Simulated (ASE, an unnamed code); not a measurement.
# Random fluorite-type (Ti, Ce, Zr, Sn, Hf)O2 solid solution (96 atoms): cost and accuracy of settings, part 2 of 3

One fixed geometry of random fluorite-type (Ti, Ce, Zr, Sn, Hf)O2 solid solution (96 atoms) is solved on a ladder of settings. A setting counts as converged where the r.m.s. difference of forces stays under 1 % of the r.m.s. force.

unnamed code; Kohn-Sham DFT, PBE, PAW (set soft_2), plane waves.

The cell: 6 Ce, 64 O, 6 Hf, 8 Ti, 6 Sn and 6 Zr. The host structure and its lattice constant were typed by rule, without a check against the phase diagram. The main run has no spin polarisation. Only the Γ point is sampled in the main run, in a cell whose shortest periodic width is 10 Å. No spin–orbit coupling is included.

So far. Step 3 (Cutoff 250 eV): Forces differ from the reference by 125 meV/Å r.m.s., 14 % of their size, far over a tolerance of 1 %; the energy by +1450 meV/atom, the pressure by -0.60 GPa and the gap by -0.16 eV. The setting is coarser than the default on purpose.

## Step 4: Accuracy high

The program's preset is set to high. The cutoff stays at 420 eV, so this doesn't test the plane-wave basis.

Input file input.yaml:

```yaml
crystal:
  lattice:
    - [10.18, 0.0, 0.0]
    - [0.0, 10.18, 0.0]
    - [0.0, 0.0, 10.18]
  atoms:
    [... the 96 atom lines of step 2 ...]
kpoints:
  mp_grid: { grid: [1, 1, 1] }
hamiltonian:
  xc: pbe
scf:
  occupations: { method: fermi_dirac, width: 0.05 }
output:
  forces: true
  stress: true
  populations: true
  dos:
    method: { smearing: { sigma: 0.1 } }
    de: 0.1
    projected: { site_lists: { Ce: [Ce], Hf: [Hf], O: [O], Sn: [Sn], Ti: [Ti] } }
  eigenvalues: true
accuracy: high
```

On the command line:

```bash
> dft run input.yaml --threads 4 --pin off --max-ram 8192MiB --backend cpu --events-out ev --progress --plain --runs-dir out
```

Numbers of over 12 decimals in the logs are rounded to 6 here.

The program printed:

```text
[...]
Crystal: 96 atoms, lattice volume = 1054.978 Å³
Basis set: ecut = 420 eV, 20479 PW (Γ), exchange–correlation on 160×160×160 points (8 copies of the dense FFT grid, shifted against one another)
Bands: 528, of which v1, the nominal top of the filled ones, is band 432 counted from 1 (431 counted from 0)
Symmetry: 1 space group operations
[...]
k-points: 1
[...]
SCF iter   1: F=—  HF=-251443.389599 eV  |F-HF|=—  |Δ(HF+E_count)|=         —  Δρ=6.53e-3  dr2=5.36e-1  ethr=1.77e-3  ⟨swp⟩=5.0  Hψ=1750  notcnv=0  defer=22
[...]
SCF iter  15: F=—  HF=-251443.317600 eV  |F-HF|=—  |Δ(HF+E_count)|=   1.57e-9  Δρ=4.49e-7  dr2=2.36e-9  ethr=1.31e-12  ⟨swp⟩=2.0  Hψ=886  notcnv=0
SCF iter  16: F=-251443.317600 eV  HF=-251443.317600 eV  |F-HF|=3.49e-10  |Δ(HF+E_count)|=  2.33e-10  Δρ=2.12e-7  dr2=5.39e-10  ethr=1.00e-12  ⟨swp⟩=5.0  Hψ=1717  notcnv=0
SCF 1 converged in 16 iterations: F = -251443.317600 eV  dr2 = 5.39e-10
[...]
SCF converged after 16 iterations
Free energy (F): -251443.317600 eV
[...]
Internal energy: -251443.317593 eV  (E = F + TS)
E sigma→0 (E₀):  -251443.317596 eV
Entropy (-TS):   -0.000007 eV (-0.000 meV/atom)
Fermi energy:    13.185583 eV
[...]
Σ components = -251443.317600   (vs F -251443.317600, Δ=0.00e0)
--- Forces (eV/Å), atoms counted from 1 ---
  atom   1  Ce     1.36017403    -0.69434781    -0.54961317
  atom   2  O      1.08443384     0.97038823     1.71369231
  atom   3  O     -0.88742431     0.68692656     0.87088539
  atom   4  Hf     0.64990591    -0.33691728     0.22436069
[...]
atom  96  O     -1.60221205     1.27485299     0.58056305
  max |Σ_I F_I| component: 2.19e-6 eV/Å
--- Stress (GPa, compression-positive) ---
        7.109624       0.026426      -0.154155
        0.026426       7.342008      -0.229743
       -0.154155      -0.229743       6.966892
  P = ⅓ Tr σ = 7.1395 GPa (71.395 kbar)
--- Band table (eV) ---
[...]
--- Löwdin populations: 96 sites ---
  site symbol       q [e]
     0     Ce     11.3359
     1      O      6.5947
     2      O      6.6655
[...]
95      O      6.5831
  spilling = 0.003491 (of n_electrons = 864.000000)
```

Elapsed: 41 s, on 4 threads of Arm Neoverse V2, shared host; peak memory 2 GiB.

Forces differ from the reference by 0.011 meV/Å r.m.s., 0.0013 % of their size, well within a tolerance of 1 %.

## Step 5: K-mesh 2×2×2

Large cells are often run on few k-points; this run checks whether the reference had enough.

input.yaml, the sections that differ from step 4:

```yaml
kpoints:
  mp_grid: { grid: [2, 2, 2] }
output:
  forces: true
  stress: true
  populations: true
  dos:
    method: { smearing: { sigma: 0.15 } }
    de: 0.1
    projected: { site_lists: { Ce: [Ce], Hf: [Hf], O: [O], Sn: [Sn], Ti: [Ti] } }
  eigenvalues: true
# crystal, hamiltonian, scf: as in step 4
# accuracy: removed
```

The program printed:

```text
[...]
Crystal: 96 atoms, lattice volume = 1054.978 Å³
Basis set: ecut = 420 eV, 20479 PW (Γ), exchange–correlation on 144×144×144 points (8 copies of the dense FFT grid, shifted against one another)
Bands: 528, of which v1, the nominal top of the filled ones, is band 432 counted from 1 (431 counted from 0)
Symmetry: 1 space group operations
[...]
k-points: 8
[...]
SCF iter   1: F=—  HF=-251445.157037 eV  |F-HF|=—  |Δ(HF+E_count)|=         —  Δρ=5.49e-3  dr2=3.44e-1  ethr=1.77e-3  ⟨swp⟩=5.0  Hψ=14021  notcnv=0  defer=150
[...]
SCF iter  11: F=—  HF=-251445.117607 eV  |F-HF|=—  |Δ(HF+E_count)|=   2.79e-7  Δρ=4.39e-6  dr2=1.77e-7  ethr=2.16e-10  ⟨swp⟩=2.0  Hψ=7116  notcnv=0  defer=517
SCF iter  12: F=-251445.117607 eV  HF=-251445.117607 eV  |F-HF|=1.89e-8  |Δ(HF+E_count)|=   9.91e-8  Δρ=2.22e-6  dr2=4.90e-8  ethr=1.16e-11  ⟨swp⟩=12.0  Hψ=16968  notcnv=0
SCF 1 converged in 12 iterations: F = -251445.117607 eV  dr2 = 4.90e-8
[...]
SCF converged after 12 iterations
Free energy (F): -251445.117607 eV
[...]
Internal energy: -251445.117606 eV  (E = F + TS)
E sigma→0 (E₀):  -251445.117607 eV
Entropy (-TS):   -0.000002 eV (-0.000 meV/atom)
Fermi energy:    13.169948 eV
[...]
Σ components = -251445.117607   (vs F -251445.117607, Δ=0.00e0)
--- Forces (eV/Å), atoms counted from 1 ---
  atom   1  Ce     1.35494338    -0.70772570    -0.55587265
  atom   2  O      1.08456066     0.96416647     1.73394015
  atom   3  O     -0.89004244     0.66392493     0.84419640
  atom   4  Hf     0.64296384    -0.30881270     0.20603558
[...]
atom  96  O     -1.57997455     1.30086093     0.59397283
  max |Σ_I F_I| component: 2.68e-5 eV/Å
--- Stress (GPa, compression-positive) ---
        6.802740       0.035212      -0.169188
        0.035212       7.058316      -0.236873
       -0.169188      -0.236873       6.656753
  P = ⅓ Tr σ = 6.8393 GPa (68.393 kbar)
--- Band table (eV; the first three rows and the last of 8) ---
[...]
--- Löwdin populations: 96 sites ---
  site symbol       q [e]
     0     Ce     11.3418
     1      O      6.5894
     2      O      6.6632
[...]
95      O      6.5785
  spilling = 0.003465 (of n_electrons = 864.000000)
```

Elapsed: 5.4 min, on 4 threads; peak memory 6.1 GiB.

The program notes that it cut back its work space to fit the memory limit.

Forces differ from the reference by 22 meV/Å r.m.s., 2.5 % of their size, over a tolerance of 1 %; the energy by -19 meV/atom, the pressure by -0.30 GPa and the gap by +0.038 eV. It took 5.4 min and 12 cycles; the reference's time can't be set against it, since the two runs asked for unlike analyses. This is the tighter run, so the reference isn't converged in this setting (nor is this run shown to be).

## Step 6: Functional r2SCAN (500 eV)

The meta-GGA r2SCAN uses the kinetic energy density as well as the density and its gradient. Besides, the cutoff goes from 420 to 500 eV.

This step: Kohn-Sham DFT, r2SCAN, PAW (set soft_2), plane waves (unnamed code).

Edit input.yaml of step 5 so:

```diff
@@ -8,5 +8,5 @@
 kpoints:
-  mp_grid: { grid: [2, 2, 2] }
+  mp_grid: { grid: [1, 1, 1] }
 hamiltonian:
-  xc: pbe
+  xc: r2scan
 scf:
```

The program printed:

```text
[...]
Crystal: 96 atoms, lattice volume = 1054.978 Å³
Basis set: ecut = 500 eV, 26865 PW (Γ), exchange–correlation on 300×300×300 points (64 copies of the dense FFT grid, shifted against one another)
Bands: 528, of which v1, the nominal top of the filled ones, is band 432 counted from 1 (431 counted from 0)
Symmetry: 1 space group operations
[...]
k-points: 1
[...]
SCF iter   1: F=—  HF=-251940.640933 eV  |F-HF|=—  |Δ(HF+E_count)|=         —  Δρ=1.47e-1  dr2=5.27e2  dr2_τ=1.70e1  ethr=3.10e-3  ⟨swp⟩=5.0  Hψ=1854  notcnv=0  defer=66
[...]
SCF iter  10: F=—  HF=-251882.833679 eV  |F-HF|=—  |Δ(HF+E_count)|=         —  Δρ=1.45e-3  dr2=1.42e-2  dr2_τ=5.30e-4  ethr=7.44e-7  ⟨swp⟩=2.0  Hψ=955  notcnv=0  defer=69
[...]
iteration 10: the lowest order of the open f orbitals that was found in this iteration's bands is taken; no other order was found there
SCF iter  11: F=—  HF=-251882.818721 eV  |F-HF|=—  |Δ(HF+E_count)|=   1.50e-2  Δρ=6.78e-4  dr2=4.12e-3  dr2_τ=3.96e-4  ethr=7.44e-7  ⟨swp⟩=4.0  Hψ=945  notcnv=0  defer=69
SCF iter  12: F=—  HF=-251882.811745 eV  |F-HF|=—  |Δ(HF+E_count)|=   6.98e-3  Δρ=5.74e-4  dr2=3.73e-3  dr2_τ=3.86e-4  ethr=4.77e-7  ⟨swp⟩=3.0  Hψ=959  notcnv=0  defer=69
[...]
SCF iter  18: F=—  HF=-251882.808915 eV  |F-HF|=—  |Δ(HF+E_count)|=   2.51e-6  Δρ=4.25e-6  dr2=1.82e-7  dr2_τ=2.63e-8  ethr=5.77e-10  ⟨swp⟩=2.0  Hψ=916  notcnv=0  defer=69
SCF iter  19: F=-251882.808915 eV  HF=-251882.808915 eV  |F-HF|=5.24e-8  |Δ(HF+E_count)|=   1.80e-8  Δρ=2.26e-6  dr2=6.97e-8  dr2_τ=2.66e-9  ethr=1.16e-11  ⟨swp⟩=12.0  Hψ=3100  notcnv=0
SCF 1 converged in 19 iterations: F = -251882.808915 eV  dr2 = 6.97e-8
[...]
SCF converged after 19 iterations
Free energy (F): -251882.808915 eV
[...]
Internal energy: -251882.808915 eV  (E = F + TS)
E sigma→0 (E₀):  -251882.808915 eV
Entropy (-TS):   -0.000000 eV (-0.000 meV/atom)
Fermi energy:    13.036847 eV
[...]
Σ components = -251882.808915   (vs F -251882.808915, Δ=0.00e0)
--- Forces (eV/Å), atoms counted from 1 ---
  atom   1  Ce     1.43141901    -0.70870450    -0.55890417
  atom   2  O      1.15605005     1.05350201     1.81266373
  atom   3  O     -0.97102557     0.86827750     0.92656842
  atom   4  Hf     0.67901947    -0.32949034     0.26260568
[...]
atom  96  O     -1.69957589     1.35068122     0.60208803
  max |Σ_I F_I| component: 1.32e-4 eV/Å
--- Stress (GPa, compression-positive) ---
        1.891792       0.008494      -0.123065
        0.008494       2.120058      -0.222614
       -0.123065      -0.222614       1.750824
  P = ⅓ Tr σ = 1.9209 GPa (19.209 kbar)
--- Band table (eV) ---
[...]
--- Löwdin populations: 96 sites ---
  site symbol       q [e]
     0     Ce     11.2310
     1      O      6.6395
     2      O      6.7125
[...]
95      O      6.6289
  spilling = 0.003677 (of n_electrons = 864.000000)
```

Elapsed: 2.1 min, on 4 threads; peak memory 3.4 GiB; 8.2 min of CPU time.

Forces differ from the reference by 81 meV/Å r.m.s., 9.3 % of their size; the pressure by -5.2 GPa and the gap by +0.33 eV. It took 2.1 min and 19 cycles; the reference's time can't be set against it, since the two runs asked for unlike analyses.

## Step 7: Dispersion D3(BJ)+ATM

Semilocal functionals miss long-range dispersion, so a term for it is added. Such a term doesn't depend on the density, so the levels stay.

This step: Kohn-Sham DFT, PBE+D3(BJ) with three-body term, PAW (set soft_2), plane waves (unnamed code).

Edit input.yaml of step 6 so:

```diff
@@ -10,3 +10,4 @@
 hamiltonian:
-  xc: r2scan
+  xc: pbe
+  dispersion: d3bjatm
 scf:
```

The program printed:

```text
[...]
Crystal: 96 atoms, lattice volume = 1054.978 Å³
Basis set: ecut = 420 eV, 20479 PW (Γ), exchange–correlation on 144×144×144 points (8 copies of the dense FFT grid, shifted against one another)
Bands: 528, of which v1, the nominal top of the filled ones, is band 432 counted from 1 (431 counted from 0)
Symmetry: 1 space group operations
[...]
k-points: 1
[...]
SCF iter   1: F=—  HF=-251466.036379 eV  |F-HF|=—  |Δ(HF+E_count)|=         —  Δρ=6.53e-3  dr2=5.36e-1  ethr=1.77e-3  ⟨swp⟩=5.0  Hψ=1750  notcnv=0  defer=22
[...]
SCF iter  11: F=—  HF=-251465.959681 eV  |F-HF|=—  |Δ(HF+E_count)|=   2.68e-7  Δρ=4.98e-6  dr2=2.42e-7  ethr=2.76e-10  ⟨swp⟩=2.0  Hψ=895  notcnv=0  defer=65
SCF iter  12: F=-251465.959682 eV  HF=-251465.959682 eV  |F-HF|=1.96e-8  |Δ(HF+E_count)|=   1.37e-7  Δρ=2.55e-6  dr2=7.08e-8  ethr=1.16e-11  ⟨swp⟩=12.0  Hψ=2277  notcnv=0
SCF 1 converged in 12 iterations: F = -251465.959682 eV  dr2 = 7.08e-8
[...]
SCF converged after 12 iterations
Free energy (F): -251465.959682 eV
[...]
Internal energy: -251465.959674 eV  (E = F + TS)
E sigma→0 (E₀):  -251465.959678 eV
Entropy (-TS):   -0.000007 eV (-0.000 meV/atom)
Fermi energy:    13.185575 eV
[...]
Σ components = -251465.959682   (vs F -251465.959682, Δ=0.00e0)
--- Forces (eV/Å), atoms counted from 1 ---
  atom   1  Ce     1.36040865    -0.69916299    -0.54885280
  atom   2  O      1.08401760     0.97163355     1.71276254
  atom   3  O     -0.88670586     0.68770265     0.87109309
  atom   4  Hf     0.64853799    -0.33601384     0.22615902
[...]
atom  96  O     -1.60087128     1.27536478     0.58117114
  max |Σ_I F_I| component: 3.44e-5 eV/Å
--- Stress (GPa, compression-positive) ---
        3.790346       0.026152      -0.154135
        0.026152       4.020190      -0.229901
       -0.154135      -0.229901       3.649949
  P = ⅓ Tr σ = 3.8202 GPa (38.202 kbar)
--- Band table (eV) ---
[...]
--- Löwdin populations: 96 sites ---
  site symbol       q [e]
     0     Ce     11.3359
     1      O      6.5947
     2      O      6.6655
[...]
95      O      6.5831
  spilling = 0.003491 (of n_electrons = 864.000000)
```

Run time: 33 s. Hardware: 4 threads; peak memory 1.9 GiB.

Forces differ from the reference by 1.9 meV/Å r.m.s., 0.22 % of their size; the pressure by -3.3 GPa.

## Step 8: Cutoff 500 eV

A higher cutoff tests whether the basis of the reference is converged. It goes from 420 to 500 eV.

This step: Kohn-Sham DFT, PBE, PAW (set soft_2), plane waves (unnamed code).

input.yaml, the sections that differ from step 7:

```yaml
hamiltonian:
  xc: pbe
output:
  forces: true
  stress: true
  populations: intrinsic
  dos:
    method: { smearing: { sigma: 0.08 } }
    de: 0.1
    projected: { site_lists: { Ce: [Ce], Hf: [Hf], O: [O], Sn: [Sn], Ti: [Ti] } }
  eigenvalues: true
basis:
  ecutwfc: "500 eV"
# crystal, kpoints, scf: as in step 7
```

The program printed:

```text
[...]
Crystal: 96 atoms, lattice volume = 1054.978 Å³
Basis set: ecut = 500 eV, 26865 PW (Γ), exchange–correlation on 150×150×150 points (8 copies of the dense FFT grid, shifted against one another)
Bands: 528, of which v1, the nominal top of the filled ones, is band 432 counted from 1 (431 counted from 0)
Symmetry: 1 space group operations
[...]
k-points: 1
[...]
SCF iter   1: F=—  HF=-251443.836143 eV  |F-HF|=—  |Δ(HF+E_count)|=         —  Δρ=6.81e-3  dr2=5.53e-1  ethr=1.77e-3  ⟨swp⟩=5.0  Hψ=1814  notcnv=0  defer=22
[...]
SCF iter  11: F=—  HF=-251443.769997 eV  |F-HF|=—  |Δ(HF+E_count)|=   3.17e-7  Δρ=4.91e-6  dr2=2.32e-7  ethr=2.62e-10  ⟨swp⟩=2.0  Hψ=865  notcnv=0  defer=65
SCF iter  12: F=-251443.769997 eV  HF=-251443.769997 eV  |F-HF|=2.11e-8  |Δ(HF+E_count)|=   1.63e-7  Δρ=2.57e-6  dr2=6.95e-8  ethr=1.16e-11  ⟨swp⟩=11.0  Hψ=2263  notcnv=0
SCF 1 converged in 12 iterations: F = -251443.769997 eV  dr2 = 6.95e-8
[...]
SCF converged after 12 iterations
Free energy (F): -251443.769997 eV
[...]
Internal energy: -251443.769990 eV  (E = F + TS)
E sigma→0 (E₀):  -251443.769993 eV
Entropy (-TS):   -0.000007 eV (-0.000 meV/atom)
Fermi energy:    13.185442 eV
[...]
Σ components = -251443.769997   (vs F -251443.769997, Δ=0.00e0)
--- Forces (eV/Å), atoms counted from 1 ---
  atom   1  Ce     1.36102143    -0.69480980    -0.54997893
  atom   2  O      1.08323518     0.97114129     1.71367768
  atom   3  O     -0.88673862     0.68732552     0.87051744
  atom   4  Hf     0.65069519    -0.33731048     0.22432680
[...]
atom  96  O     -1.60201347     1.27362683     0.57941016
  max |Σ_I F_I| component: 5.09e-5 eV/Å
--- Stress (GPa, compression-positive) ---
        7.076512       0.026698      -0.154184
        0.026698       7.309062      -0.229441
       -0.154184      -0.229441       6.933533
  P = ⅓ Tr σ = 7.1064 GPa (71.064 kbar)
--- Band table (eV) ---
[...]
--- intrinsic populations: 96 sites ---
  site symbol       q [e]
     0     Ce     11.3579
     1      O      6.6314
     2      O      6.7097
[...]
95      O      6.6203
  spilling = -0.000000 (of n_electrons = 864.000000)
```

The job ended after 36 s (4 threads; peak memory 2.4 GiB).

Forces differ from the reference by 1.2 meV/Å r.m.s., 0.13 % of their size, well within a tolerance of 1 %; the energy by -4.7 meV/atom and the pressure by -0.033 GPa.

## Step 9: All settings compared

Each row is set against the plane-wave reference (Kohn-Sham DFT, PBE, PAW (set soft_2), plane waves; r.m.s. force component 0.870 eV/Å). Energies are set beside the reference only for runs with its functional, potentials and electron count. The program adds a Pulay correction for the finite basis to its stress, so pressure follows the cutoff otherwise than in a code without one. Times are for 4 threads of Arm Neoverse V2, shared host. The reference's time includes ELF and grids, which some other runs skip.

```csv
run,"Δ force, r.m.s. (meV/Å)",share of r.m.s. force (%),Δ energy (meV/atom),Δ pressure (GPa),Δ gap (eV),cycles,time,host memory (GiB)
reference,-,-,-,-,-,12,35 s,1.9
cutoff 250 eV,125,14.4,1450,-0.603,-0.16,14,20 s,1.2
accuracy high,0.011,0.0013,0,-1.0e-4,0,16,41 s,2
k-mesh 2×2×2,21.5,2.47,-18.8,-0.300,0.0383,12,5.4 min,6.1
functional r2SCAN (500 eV),81.1,9.32,-,-5.22,0.330,19,2.1 min,3.4
dispersion D3(BJ)+ATM,1.90,0.219,-,-3.32,0,12,33 s,1.9
cutoff 500 eV,1.15,0.132,-4.71,-0.0332,4.0e-4,12,36 s,2.4
```

[end of part 2 of 3]

[Logs are printed without paths, hosts, clocks, repeated set-up lines and the standing remarks that a program may print on its own settings, such as how far it seeks lower states.]

[Hosts, paths, dates, database ids (printed as entryN), source tags and the programs' standing remarks are cut or masked in the printed files.]
